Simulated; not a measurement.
# One crystal, many levels of theory: WS2 (layered bulk) (P6_3/mmc), part 2 of 2

Aim: the gap of WS2 (layered bulk) (P6_3/mmc) at several levels of theory on one structure, with the time that each takes.

Density functionals, hybrids and G0W0, plane waves, PAW. Known limits of the many-body steps: not at the basis limit; no spin-orbit coupling; coarse k mesh.

So far. Step 3 (PBEsol+SOC on the 12×12×2 mesh): The gap stands −0.04 eV against PBEsol. Step 4 (HSE06 on the 6×6×2 mesh): The gap stands +0.54 eV against PBEsol.

In doubt: masses and optical values from hybrid runs of this build are listed as unsure (step 6), which bears on the screening that GW takes from such a start.

**5. G0W0@PBEsol, 9×9×2 mesh, 412 empty bands, screening to 150 eV, PAW set soft_1 files**

G0W0 replaces the xc potential by the self-energy, built once from these orbitals. Only a window of levels is corrected, while the sums run over the empty bands that the input names. This step takes PAW set soft_1 files.

This step: G0W0 on PBEsol, plane waves, PAW; PAW set soft_1.

The input, input.yaml:

```yaml
crystal:
  lattice:
    - [3.1149875803, 0.0, 0.0]
    - [-1.5574937902, 2.697658377, 0.0]
    - [0.0, 0.0, 11.7767699793]
  atoms:
    - { symbol: W, position: [0.3333333333, 0.6666666667, 0.25] }
    - { symbol: S, position: [0.6666666667, 0.3333333333, 0.3835053407] }
    - { symbol: S, position: [0.6666666667, 0.3333333333, 0.1164946593] }
    - { symbol: W, position: [0.6666666667, 0.3333333333, 0.75] }
    - { symbol: S, position: [0.3333333333, 0.6666666667, 0.8835053407] }
    - { symbol: S, position: [0.3333333333, 0.6666666667, 0.6164946593] }
kpoints:
  mp_grid: { grid: [9, 9, 2] }
hamiltonian:
  xc: pbesol
  pseudopotentials: { kind: paw, paw: { folder: soft_1 }, xc_functional: pbe }
scf:
  occupations: { method: fixed }
gw:
  n_empty_bands: 412
  ecut_chi: 150.0
  qp_bands: [v2, c2]
  qp_kpoints: band_edges
  screening: { model: contour_deformation }
```

Run with:

```
> dft run input.yaml --threads 3 --pin off --max-ram 92160MiB --backend cuda --events-out ev --progress --plain --runs-dir out --devices 1 --max-vram 13GiB
```

Numbers of over 12 decimals in the logs are rounded to 6 here.

The log of the run:

```text
GPUs: using 1 of 1 available (devices: 1).
[...]
GPU FFT provider: cuFFT
GPU libraries: cuBLAS 13.8.2, cuFFT 12.4.0, cuSOLVER 12.3.4
Crystal: 6 atoms, lattice volume = 98.962 Å³
Basis set: ecut = 420 eV, 1923 PW (Γ)
Bands: 32, of which v1, the nominal top of the filled ones, is band 26 counted from 1 (25 counted from 0)
Symmetry: 24 space group operations
[...]
k-points: 24 of 162
[...]
1    28     15.1732   -13.7851    -4.3176   -18.4029  0.7621    15.4748    15.4735  root
[...]
23    25     12.1127   -18.6383     0.4146   -18.0790  0.7668    11.9679    11.9681  root
    23    26     12.1127   -18.6383     0.4146   -18.0790  0.7668    11.9679    11.9681  root
    23    27     14.2429   -15.8637    -3.9480   -20.1359  0.7652    14.5682    14.5671  root
    23    28     14.2429   -15.8637    -3.9480   -20.1359  0.7652    14.5682    14.5671  root
[key lines of the parts left out:]
SCF converged after 8 iterations
Free energy (F): -24060.088632 eV
Fermi energy:    12.978758 eV
```

It took 1.9 min on 1 × NVIDIA H100 80GB HBM3 (shared by 6 runs) with 3 threads of AMD EPYC 7R13 (Zen 3), shared host; peak memory 2.3 GiB.

Numbers from this step:

```yaml
bands_summed: 438
rpa_eps_infinity_on_this_mesh_eigenvalues: 7.809, 14.15, 14.15
plane_waves_in_the_screening_matrix: 413
g0w0_gap_on_the_mesh: 1.197 eV
k_of_the_valence_top: 0, 0, 0
k_of_the_conduction_bottom: 0.1111, 0.2222, 0
starting_gap_on_the_mesh: 0.7871 eV
least_direct_g0w0_gap_on_the_computed_points: 2.383 eV
```

The gap on the mesh goes from 0.79 eV to 1.20 eV, a correction of +0.41 eV. Between the two edge states, bare exchange in place of the xc potential would open the gap by 4.51 eV, and correlation takes back 4.10 eV. The start differs from the 0.66 eV found before because this mesh misses an edge.

**6. G0W0@HSE06, 9×9×2 mesh, 191 empty bands, screening to 90 eV, PAW set soft_1 files**

The same correction from a different start measures what one shot leaves open. Bands and cutoff are not those of the step before, so part of the change comes from them.

This step: G0W0 on HSE06, plane waves, PAW; PAW set soft_1.

Edit input.yaml of step 5 so:

```diff
@@ -15,4 +15,4 @@
 hamiltonian:
-  xc: pbesol
-  pseudopotentials: { kind: paw, paw: { folder: soft_1 }, xc_functional: pbe }
+  xc: hse06
+  pseudopotentials: { kind: paw, paw: { folder: soft_1 } }
 scf:
@@ -20,4 +20,4 @@
 gw:
-  n_empty_bands: 412
-  ecut_chi: 150.0
+  n_empty_bands: 191
+  ecut_chi: 90
   qp_bands: [v2, c2]
```

The log of the run:

```text
GPUs: using 1 of 1 available (devices: 1).
[...]
GPU FFT provider: cuFFT
GPU libraries: cuBLAS 13.8.2, cuFFT 12.4.0, cuSOLVER 12.3.4
Crystal: 6 atoms, lattice volume = 98.962 Å³
Basis set: ecut = 420 eV, 1923 PW (Γ)
Bands: 32, of which v1, the nominal top of the filled ones, is band 26 counted from 1 (25 counted from 0)
Symmetry: 24 space group operations
[...]
k-points: 24 of 162
[...]
1    27     15.6482   -13.7025    -3.9303   -17.9103  0.7870    15.9266    15.9257  root
     1    28     15.6482   -13.7025    -3.9303   -17.9103  0.7870    15.9266    15.9257  root
[...]
23    25     11.8823   -18.6060     0.6531   -18.1570  0.7924    12.0861    12.0864  root
    23    26     11.8823   -18.6060     0.6531   -18.1570  0.7924    12.0861    12.0864  root
    23    27     14.5300   -15.7503    -3.5405   -19.6176  0.7913    14.8577    14.8568  root
    23    28     14.5300   -15.7503    -3.5405   -19.6176  0.7913    14.8577    14.8568  root
[key lines of the parts left out:]
Free energy (F): -24388.719526 eV
Fermi energy:    12.783071 eV
```

Elapsed: 1.8 min, on 1 × NVIDIA H100 80GB HBM3 (shared by 6 runs) with 3 threads; peak memory 2.1 GiB; 2.4 min of CPU time.

This step gave:

* bands summed: 217
* RPA ε∞ on this mesh (eigenvalues): 6.157, 11.40, 11.40
* plane waves in the screening matrix: 205
* G0W0 gap on the mesh: 1.341 eV
* k of the valence top: 0, 0, 0
* k of the conduction bottom: 0.1111, 0.2222, 0
* starting gap on the mesh: 1.335 eV
* least direct G0W0 gap on the computed points: 2.542 eV

Against the run with 9×9×2 mesh, 412 empty bands, screening to 150 eV, PAW set soft_1 files on PBEsol, the gap moves by +0.14 eV, while the start moved by +0.55 eV.

**7. All levels together**

Times are wall times on 1 × NVIDIA H100 80GB HBM3 (shared by 6 runs) with 3 threads of AMD EPYC 7R13 (Zen 3), shared host, good to a factor of about two. G0W0 rows are gaps on the mesh, lowered by the amount that the mesh misses the start's edges, a rough step that assumes the same correction there, and left as they are where G0W0 moved an edge; those marked * are gaps on the mesh alone. Each GW time includes its own self-consistent start, and the row with a band path holds that path's cost.

```tsv
level	mesh	empty bands, cutoff	gap (eV)	least direct gap (eV)	time
PBEsol	12×12×2	-	0.66	1.92	11 s
PBEsol+SOC	12×12×2	-	0.62	1.71	15 s
HSE06	6×6×2	-	1.20	2.45	29 s
G0W0@PBEsol*	9×9×2	412, 150 eV	1.20	-	1.9 min
G0W0@HSE06*	9×9×2	191, 90 eV	1.34	-	1.8 min
```

**8. Outcome**

```yaml
pbesol: 0.66 eV
pbesol_soc: 0.62 eV
hse06: 1.20 eV
g0w0_pbesol: 1.20 eV (438 bands, on the mesh alone)
g0w0_hse06: 1.34 eV (217 bands, on the mesh alone)
how_g0w0_is_read: gap on the mesh, lowered by the amount that the mesh misses the start's edges, a rough step that assumes the same correction there
known_limits: not at the basis limit; no spin-orbit coupling; coarse k mesh
```

In words: The lowest rung within 0.25 eV of G0W0@PBEsol is HSE06 (1.20 eV). Of the functionals, HSE06 lies nearest G0W0@PBEsol (+0.004 eV), at 0.26 times its time. The G0W0 values span 0.14 eV over their starting points, which themselves span 0.55 eV; the highest and lowest are at different counts of bands, so the spread is not like for like. Spin-orbit coupling changes the PBEsol gap by −0.04 eV; only rows marked SOC hold it. The G0W0 rows differ in bands and cutoff, so their differences hold a basis part of either sign. Bands and cutoff are finite, so the gap is not at the basis limit. The miss can reach some tenths of an eV and take either sign; the mesh is an error of its own. The 9×9×2 mesh is coarse for this cell (its supercell is 24 Å along the shortest edge). The RPA ε∞ on it, from the PBEsol start, is 7.81 and 14.15; such meshes misread the long-range screening, most where the gap is narrow.

[Paths, hosts, dates, memory and timing lines, banners, echoed tables and standing remarks are left out of the program output.]

[Logs are printed without paths, hosts, clocks, repeated set-up lines and the standing remarks that a program may print on its own settings, such as how far it seeks lower states.]

[Runs of the session that timed out or met a known fault of the program may be left out.]

[Cells called generated may have been cut or substituted from an entry of the Crystallography Open Database or the Materials Project.]

[Hosts, paths, dates, database ids (printed as entryN), source tags and the programs' standing remarks are cut or masked in the printed files.]
